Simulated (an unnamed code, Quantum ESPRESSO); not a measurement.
# CsH (Fm-3m): third-order response, part 2 of 3

Which lines does CsH (Fm-3m) show in Raman and infrared spectra?

Quantum ESPRESSO 8.0 development, patched; DFT LDA, scalar-relativistic, plane waves, PseudoDojo norm-conserving pseudopotentials.

So far. Step 2 (A first look): A gap of 2.0 eV opens on this mesh, so the crystal is taken as an insulator; the start stands at -1.3 GPa. Step 4 (Ground state): The cell stands at -0.004 GPa, close enough for phonons. The relaxed cell has a = 6.094 Å (conventional setting).

The database entry behind the starting cell differs from later determinations by our own check (0.1 to 0.3 % short, probably kX units), so it need not match the best structure at ambient conditions.

## Step 5: Linear response at Γ

At q = 0 one unit cell holds all displacements; symmetry groups them into irreducible representations that are solved one by one. The response to a field gives ε∞ and the Born charges, which polar modes need. Third-order response adds the Raman tensors.

Input file ph.in:

```
phonons
&inputph
   prefix = 'x'
   outdir = './tmp'
   fildyn = 'g.dyn'
   tr2_ph = 1.0d-18
   epsil = .true.
   lraman = .true.
   elop = .true.
/
0.000000000000 0.000000000000 0.000000000000
```

The run is started by

```bash
$ OMP_NUM_THREADS=1 mpirun -n 2 ph.x -nk 2 -in ph.in > ph.out
```

The log of the run:

```text
[banners, grids, parts of the stress and lines that vanish by symmetry left out]
[banner, memory and clock lines left out]
Program PHONON v.8.0dev

     Dynamical matrices for q-points given in input
     (   1q-points):
       N         xq(1)         xq(2)         xq(3)
       1   0.000000000   0.000000000   0.000000000

     ./tmp/x.save/

     IMPORTANT: XC functional enforced from input :
     Exchange-correlation= PW
                           (   1   4   0   0   0   0   0)
     Any further DFT definition will be discarded
     Please, verify this is what you really want

     G-vector sticks info

     Reading collected, re-writing distributed wavefunctions in ./tmp/

     Number and degeneracy of irreps per q-point
       N         xq(1)         xq(2)         xq(3)   N irreps
       1   0.000000000   0.000000000   0.000000000       2
        3   3

     Calculation of q =    0.0000000   0.0000000   0.0000000

     phonons

     bravais-lattice index     =            2
     lattice parameter (alat)  =      11.5165  a.u.
     unit-cell volume          =     381.8583 (a.u.)^3
     number of atoms/cell      =            2
     number of atomic types    =            2
     kinetic-energy cut-off    =      74.0000  Ry
     charge density cut-off    =     296.0000  Ry
     convergence threshold     =      1.0E-18
     beta                      =       0.7000
     number of iterations used =            4
     Exchange-correlation= PW
                           (   1   4   0   0   0   0   0)

     celldm(1)=   11.51651  celldm(2)=    0.00000  celldm(3)=    0.00000
     celldm(4)=    0.00000  celldm(5)=    0.00000  celldm(6)=    0.00000

     crystal axes: (cart. coord. in units of alat)
               a(1) = ( -0.5000  0.0000  0.5000 )
               a(2) = (  0.0000  0.5000  0.5000 )
               a(3) = ( -0.5000  0.5000  0.0000 )

     reciprocal axes: (cart. coord. in units 2 pi/alat)
               b(1) = ( -1.0000 -1.0000  1.0000 )
               b(2) = (  1.0000  1.0000  1.0000 )
               b(3) = ( -1.0000  1.0000 -1.0000 )

     Atoms inside the unit cell:

     Cartesian axes

     site n.  atom      mass           positions (alat units)
        1  Cs    132.9055   tau(    1) = (    0.00000    0.00000    0.00000  )
        2  H       1.0080   tau(    2) = (   -0.50000    0.50000    0.50000  )

     Computing dynamical matrix for
                    q = (   0.0000000   0.0000000   0.0000000 )

     49 Sym.Ops. (with q -> -q+G )

     G cutoff =  994.4283  (  32743 G-vectors)     FFT grid: ( 45, 45, 45)
     number of k points=    16
                       cart. coord. in units 2pi/alat
        k(    1) = (   0.0000000   0.0000000   0.0000000), wk =   0.0092593
        k(    2) = (  -0.1666667   0.1666667  -0.1666667), wk =   0.0740741
        k(    3) = (  -0.3333333   0.3333333  -0.3333333), wk =   0.0740741
        [... further k-points left out ...]

     PseudoPot. # 1 for Cs read from file:
     ./pseudo/Cs.upf
     Pseudo is Norm-conserving + core correction, Zval =  9.0

     PseudoPot. # 2 for H  read from file:
     ./pseudo/H.upf
     Pseudo is Norm-conserving, Zval =  1.0

     Mode symmetry, O_h (m-3m)  point group:

     Electric field:
     Dielectric constant
     Born effective charges as d Force / d E
     Raman tensor
     Electro-optic tensor

     Atomic displacements:
     There are    2 irreducible representations

     Representation     1      3 modes -  To be done

     Representation     2      3 modes -  To be done

     Alpha used in Ewald sum =   2.8000

     Electric Fields Calculation

     The passes end when |ddv_scf|^2 is under  6.1E-20 (on this mesh; tr2_ph alone asks  1.0E-18)

      iter #   1   av.it.:   5.5
      thresh= 1.000E-02 alpha_mix =  0.700 |ddv_scf|^2 =  3.689E-08

      [... iterations left out ...]
      iter #   8   av.it.:  12.1
      thresh= 4.969E-11 alpha_mix =  0.700 |ddv_scf|^2 =  8.616E-21

     End of electric fields calculation

          Dielectric constant in cartesian axis

          (       3.644714668       0.000000000       0.000000000 )
          (       0.000000000       3.644714668      -0.000000000 )
          (       0.000000000      -0.000000000       3.644714668 )

          Effective charges (d Force / dE) in cartesian axis without acoustic sum rule applied (asr)

           atom    1  Cs    Mean Z*:        1.15493
      Ex  (        1.15493       -0.00000       -0.00000 )
      Ey  (       -0.00000        1.15493        0.00000 )
      Ez  (       -0.00000        0.00000        1.15493 )
           atom    2  H     Mean Z*:       -1.15913
      Ex  (       -1.15913       -0.00000       -0.00000 )
      Ey  (       -0.00000       -1.15913        0.00000 )
      Ez  (       -0.00000        0.00000       -1.15913 )

          Effective charges Sum: Mean:       -0.00419
             -0.00419       -0.00000       -0.00000
             -0.00000       -0.00419        0.00000
             -0.00000        0.00000       -0.00419

          Effective charges (d Force / dE) in cartesian axis with asr applied:
           atom    1  Cs    Mean Z*:        1.15703
      E*x (        1.15703       -0.00000       -0.00000 )
      E*y (       -0.00000        1.15703       -0.00000 )
      E*z (       -0.00000        0.00000        1.15703 )
           atom    2  H     Mean Z*:       -1.15703
      E*x (       -1.15703        0.00000        0.00000 )
      E*y (        0.00000       -1.15703        0.00000 )
      E*z (        0.00000       -0.00000       -1.15703 )

     Calling punch_plot_e
     Writing on file  drho

     Computing Pc [DH,Drho] |psi>

     Derivative coefficient:  0.001000    Threshold: 1.00E-12
     Message from routine dhdrhopsi:
     some bands at k + dk did not converge to eth_ns: the Raman tensors may be inaccurate, compare with a run at another eth_ns or dek
     Non-scf  u_k: avg # of iterations = 16.1
     Non-scf Du_k: avg # of iterations = 25.8

          Dielectric constant from finite-differences

          (       3.644972673      -0.000000000       0.000000000 )
          (      -0.000000000       3.644972673       0.000000000 )
          (       0.000000000       0.000000000       3.644972673 )

              Electro-optic tensor is defined as
            the derivative of the dielectric tensor
              with respect to one electric field
                 units are Rydberg a.u.

            to obtain the static chi^2 multiply by 1/2

            to convert to pm/Volt multiply per 2.7502

          Electro-optic tensor in cartesian axis:

          (      -0.000000000      -0.000000000       0.000000000 )
          (      -0.000000000      -0.000000000       0.000000000 )
          (      -0.000000000      -0.000000000      -0.000000000 )

          (       0.000000000       0.000000000       0.000000000 )
          (       0.000000000       0.000000000       0.000000000 )
          (       0.000000000       0.000000000       0.000000000 )

          (       0.000000000       0.000000000      -0.000000000 )
          (       0.000000000       0.000000000      -0.000000000 )
          (      -0.000000000       0.000000000      -0.000000000 )

          Electro-optic tensor: contribution #   1

          (       0.000000000       0.000000000       0.000000000 )
          (       0.000000000      -0.000000000       0.000000000 )
          (      -0.000000000       0.000000000      -0.000000000 )

          (       0.000000000      -0.000000000       0.000000000 )
          (       0.000000000      -0.000000000       0.000000000 )
          (      -0.000000000       0.000000000       0.000000000 )

          (       0.000000000       0.000000000      -0.000000000 )
          (       0.000000000       0.000000000       0.000000000 )
          (       0.000000000       0.000000000      -0.000000000 )

          Electro-optic tensor: contribution #   2

          (      -0.000000000      -0.000000000      -0.000000000 )
          (      -0.000000000       0.000000000      -0.000000000 )
          (       0.000000000      -0.000000000       0.000000000 )

          (      -0.000000000      -0.000000000      -0.000000000 )
          (      -0.000000000      -0.000000000      -0.000000000 )
          (       0.000000000      -0.000000000       0.000000000 )

          (      -0.000000000       0.000000000       0.000000000 )
          (       0.000000000       0.000000000      -0.000000000 )
          (      -0.000000000      -0.000000000       0.000000000 )

     Computing Second order response

      iter #   1   av.it.:   8.8
      thresh= 1.000E-02 alpha_mix =  0.700 |ddv_scf|^2 =  3.293E-07

      [... iterations left out ...]
      iter #   9   av.it.:  12.4
      thresh= 1.937E-11 alpha_mix =  0.700 |ddv_scf|^2 =  2.390E-21

          Raman tensor (au^-1) in cartesian axis

           atom      1
          (      -0.000000000      -0.000000000      -0.000000000 )
          (       0.000000000      -0.000000000       0.000000000 )
          (      -0.000000000       0.000000000      -0.000000000 )

          (      -0.000000000       0.000000000       0.000000000 )
          (       0.000000000      -0.000000000       0.000000000 )
          (      -0.000000000       0.000000000      -0.000000000 )

          (       0.000000000       0.000000000      -0.000000000 )
          (       0.000000000      -0.000000000       0.000000000 )
          (       0.000000000       0.000000000      -0.000000000 )

           atom      2
          (       0.000000000      -0.000000000      -0.000000000 )
          (      -0.000000000       0.000000000      -0.000000000 )
          (      -0.000000000      -0.000000000       0.000000000 )

          (       0.000000000      -0.000000000       0.000000000 )
          (      -0.000000000      -0.000000000       0.000000000 )
          (       0.000000000       0.000000000       0.000000000 )

          (      -0.000000000      -0.000000000      -0.000000000 )
          (      -0.000000000      -0.000000000       0.000000000 )
          (      -0.000000000       0.000000000      -0.000000000 )

     Raman tensor (A^2)

     atom #    1    pol.  1
     -0.145467313432E-21     -0.234624699084E-22     -0.164237289359E-21
      0.140774819451E-22     -0.314397096773E-21      0.126697337505E-21
     -0.183007265286E-21      0.703874097253E-22     -0.703874097253E-22
     atom #    1    pol.  2
     -0.516174337985E-22      0.703874097253E-22      0.469249398169E-23
      0.258087168993E-21     -0.703874097253E-22      0.295627120846E-21
[...]
atom #    1    pol.  3
[...]
atom #    2    pol.  1
[...]
atom #    2    pol.  2
[...]
atom #    2    pol.  3
[...]
-0.844648916703E-22      0.915036326429E-22     -0.173622277322E-21

     Representation #   1 modes #   1   2   3

     Self-consistent Calculation

     The passes end when |ddv_scf|^2 is under  6.1E-20 (on this mesh; tr2_ph alone asks  1.0E-18)

      iter #   1   av.it.:   2.9
      thresh= 1.000E-02 alpha_mix =  0.700 |ddv_scf|^2 =  3.334E-09

      [... iterations left out ...]
      iter #   7   av.it.:  12.2
      thresh= 2.237E-10 alpha_mix =  0.700 |ddv_scf|^2 =  4.208E-20

     End of self-consistent calculation

     Convergence has been achieved

     Representation #   2 modes #   4   5   6

     Self-consistent Calculation

     The passes end when |ddv_scf|^2 is under  6.1E-20 (on this mesh; tr2_ph alone asks  1.0E-18)

      iter #   1   av.it.:   5.9
      thresh= 1.000E-02 alpha_mix =  0.700 |ddv_scf|^2 =  1.134E-07

      [... iterations left out ...]
      iter #   8   av.it.:  12.1
      thresh= 4.858E-11 alpha_mix =  0.700 |ddv_scf|^2 =  1.208E-20

     End of self-consistent calculation

     Convergence has been achieved

     Number of q in the star =    1
     List of q in the star:
          1   0.000000000   0.000000000   0.000000000

          Dielectric constant in cartesian axis

          (       3.644714668       0.000000000       0.000000000 )
          (       0.000000000       3.644714668      -0.000000000 )
          (       0.000000000      -0.000000000       3.644714668 )

          Effective charges (d Force / dE) in cartesian axis without acoustic sum rule applied (asr)

           atom    1  Cs    Mean Z*:        1.15493
      Ex  (        1.15493       -0.00000       -0.00000 )
      Ey  (       -0.00000        1.15493        0.00000 )
      Ez  (       -0.00000        0.00000        1.15493 )
           atom    2  H     Mean Z*:       -1.15913
      Ex  (       -1.15913       -0.00000       -0.00000 )
      Ey  (       -0.00000       -1.15913        0.00000 )
      Ez  (       -0.00000        0.00000       -1.15913 )

          Effective charges Sum: Mean:       -0.00419
             -0.00419       -0.00000       -0.00000
             -0.00000       -0.00419        0.00000
             -0.00000        0.00000       -0.00419

          Effective charges (d Force / dE) in cartesian axis with asr applied:
           atom    1  Cs    Mean Z*:        1.15703
      E*x (        1.15703       -0.00000       -0.00000 )
      E*y (       -0.00000        1.15703       -0.00000 )
      E*z (       -0.00000        0.00000        1.15703 )
           atom    2  H     Mean Z*:       -1.15703
      E*x (       -1.15703        0.00000        0.00000 )
      E*y (        0.00000       -1.15703        0.00000 )
      E*z (        0.00000       -0.00000       -1.15703 )

     Diagonalizing the dynamical matrix

     q = (    0.000000000   0.000000000   0.000000000 )

 **************************************************************************
     freq (    1) =       0.019462 [THz] =       0.649197 [cm-1]
     freq (    2) =       0.019462 [THz] =       0.649197 [cm-1]
     freq (    3) =       0.019462 [THz] =       0.649197 [cm-1]
     freq (    4) =      13.556977 [THz] =     452.212063 [cm-1]
     freq (    5) =      13.556977 [THz] =     452.212063 [cm-1]
     freq (    6) =      13.556977 [THz] =     452.212063 [cm-1]
 **************************************************************************

     Mode symmetry, O_h (m-3m)  point group:

     freq (   1-   3) =          0.6  [cm-1]   --> T_1u G_15  G_4- I
     freq (   4-   6) =        452.2  [cm-1]   --> T_1u G_15  G_4- I
```

Numbers from this step:

```yaml
miss_of_the_charge_sum_rule: 0.004200 e
largest_acoustic_frequency_at_the_zone_centre_before_the_sum_rule: 0.65 cm⁻¹
highest_optical_zone_centre_mode_no_lo_to_term: 452.2 cm⁻¹
lowest_optical_zone_centre_mode: 452.2 cm⁻¹
mean_high_frequency_dielectric_constant: 3.645
largest_born_charge_in_size_third_of_the_trace: 1.159 e
```

Born charge (rows field, columns displacement), before the sum rule (e), principal values of the symmetric part by kind of site:

| atom | atoms with these values | low | middle | high | mean |
| --- | --- | --- | --- | --- | --- |
| Cs1 | 1 | 1.15 | 1.15 | 1.15 | 1.15 |
| H2 | 1 | -1.16 | -1.16 | -1.16 | -1.16 |

In full for Cs1:

```
1.15 0.00 0.00
0.00 1.15 0.00
0.00 0.00 1.15
```

High-frequency dielectric tensor:

```
3.64 0.00 0.00
0.00 3.64 0.00
0.00 0.00 3.64
```

The acoustic modes at Γ come out as far as 0.7 cm⁻¹ from zero, where they should vanish, a small numerical error; the Born charges miss their sum rule by 0.0042 e, which is good.

## Step 6: Zone-centre analysis

A rigid shift of the crystal must cost nothing, but grids and finite bases break this; the acoustic sum rule is imposed before the matrix is diagonalised again. With Born charges the intensities follow, and the static dielectric tensor.

Input file dynmat.in:

```
&input
   fildyn = 'g.dyn'
   asr = 'simple'
   fileig = 'dynmat.eig'
   lperm = .true.
/
```

The run is started by

```bash
$ dynmat.x -in dynmat.in > dynmat.out
```

The log of the run:

```text
[banner, memory and clock lines left out]
Program DYNMAT v.8.0dev

     Reading Dynamical Matrix from file g.dyn
     ...Force constants read
     ...epsilon and Z* read
     ...Raman cross sections read
     A direction for q was not specified:TO-LO splitting will be absent

     Polarizability (A^3 units)
     multiply by 0.531471 for Clausius-Mossotti correction (not under assume_isolated = 'mt')
        11.908981    0.000000    0.000000
         0.000000   11.908981   -0.000000
         0.000000   -0.000000   11.908981

     IR activities are in (D/A)^2/amu units

# mode   [cm-1]    [THz]      IR
    1     -0.00   -0.0000    0.0000
    2     -0.00   -0.0000    0.0000
    3      0.00    0.0000    0.0000
    4    452.21   13.5568   30.8729
    5    452.21   13.5568   30.8729
    6    452.21   13.5568   30.8729

Electronic dielectric permittivity tensor (relative, adimensional)
         3.644715    0.000000    0.000000
         0.000000    3.644715   -0.000000
         0.000000   -0.000000    3.644715

 ... with zone-center polar mode contributions
         9.335201   -0.000000    0.000000
         0.000000    9.335201    0.000000
         0.000000    0.000000    9.335201
```

Read from the output:

```yaml
mean_static_dielectric_constant: 9.335
```

Unit eigenvectors of the mass-weighted matrix after the sum rule; no LO-TO term. Modes at Γ, with each element's share of the kinetic energy:

| mode | frequency (cm⁻¹) | symmetry | Cs % | H % |
| --- | --- | --- | --- | --- |
| 1 | 0.0 | acoustic | 99 | 1 |
| 2 | 0.0 | acoustic | 99 | 1 |
| 3 | 0.0 | acoustic | 99 | 1 |
| 4 | 452.2 | T1u | 1 | 99 |
| 5 | 452.2 | T1u | 1 | 99 |
| 6 | 452.2 | T1u | 1 | 99 |

Displacements in mode 6 (452.2 cm⁻¹), the largest set to 1:
```
Cs1 -0.01  0.00  0.00
H2   1.00 -0.62  0.00
```

Degenerate modes summed, no LO-TO term. Lines of the infrared spectrum (strongest = 100):

| position (cm⁻¹) | lines merged | label | IR intensity, relative |
| --- | --- | --- | --- |
| 452 | 3 | T1u | 100 |

Static dielectric tensor (ions relaxed, fixed cell):

```
9.34 0.00 0.00
0.00 9.34 0.00
0.00 0.00 9.34
```

The rule moves no optical mode by more than 0.1 cm⁻¹.

## Step 7: Sum rules set otherwise: a sum rule for molecules or wires on a crystal

This rule also removes rotations, which suits molecules and not a crystal; it is tried to see the harm.

Input file dynmat.in:

```
&input
   fildyn = 'g.dyn'
   asr = 'zero-dim'
   fileig = 'dynmat.eig'
   lperm = .true.
/
```

The run is started by

```bash
$ dynmat.x -in dynmat.in > dynmat.out
```

The log of the run:

```text
[banner, memory and clock lines left out]
Program DYNMAT v.8.0dev

     Reading Dynamical Matrix from file g.dyn
     ...Force constants read
     ...epsilon and Z* read
     ...Raman cross sections read
     Warning: this looks like a crystal, not a molecule in a box: use asr = 'crystal'
     Acoustic Sum Rule: || Z*(ASR) - Z*(orig)|| =    5.135329E-03
     Acoustic Sum Rule: ||dyn(ASR) - dyn(orig)||=    4.379773E-02
     Message from routine dynmat:
     WARNING: the charges keep any dipole. Ignore the strengths of the modes set to zero; with q typed a rigid rotation may get a frequency
     A direction for q was not specified:TO-LO splitting will be absent

     Polarizability (A^3 units)
     multiply by 0.531471 for Clausius-Mossotti correction (not under assume_isolated = 'mt')
        11.908981    0.000000    0.000000
         0.000000   11.908981   -0.000000
         0.000000   -0.000000   11.908981

     IR activities are in (D/A)^2/amu units

# mode   [cm-1]    [THz]      IR
    1     -0.00   -0.0000    0.1425
    2     -0.00   -0.0000    0.1621
    3     -0.00   -0.0000    0.0016
    4      0.00    0.0000   30.7113
    5      0.00    0.0000   30.7284
    6    452.22   13.5573   30.8729

Electronic dielectric permittivity tensor (relative, adimensional)
         3.644715    0.000000    0.000000
         0.000000    3.644715   -0.000000
         0.000000   -0.000000    3.644715

 ... with zone-center polar mode contributions
         5.541413   -1.896698   -1.896698
        -1.896698    5.541413    1.896698
        -1.896698    1.896698    5.541413
```

The run ended normally, but on settings that are not sound.

The fault: a sum rule for molecules or wires on a crystal; 2 optical modes are projected out to zero frequency, as if they were rotations, and the static dielectric tensor is spoilt.

For a crystal the rule has to be 'simple' or 'crystal'.

Zone-centre frequencies as printed; negative means imaginary. Modes:

| mode | frequency (cm⁻¹) |
| --- | --- |
| 1 | 0 |
| 2 | 0 |
| 3 | 0 |
| 4 | 0 |
| 5 | 0 |
| 6 | 452.2 |

(Continued in part 3 of 3.)

[Host names and launcher messages were left out of these logs when they were recorded.]

[Logs are printed without paths, hosts, clocks, repeated set-up lines and the standing remarks that a program may print on its own settings, such as how far it seeks lower states.]

[Hosts, paths, dates, database ids (printed as entryN), source tags and the programs' standing remarks are cut or masked in the printed files.]
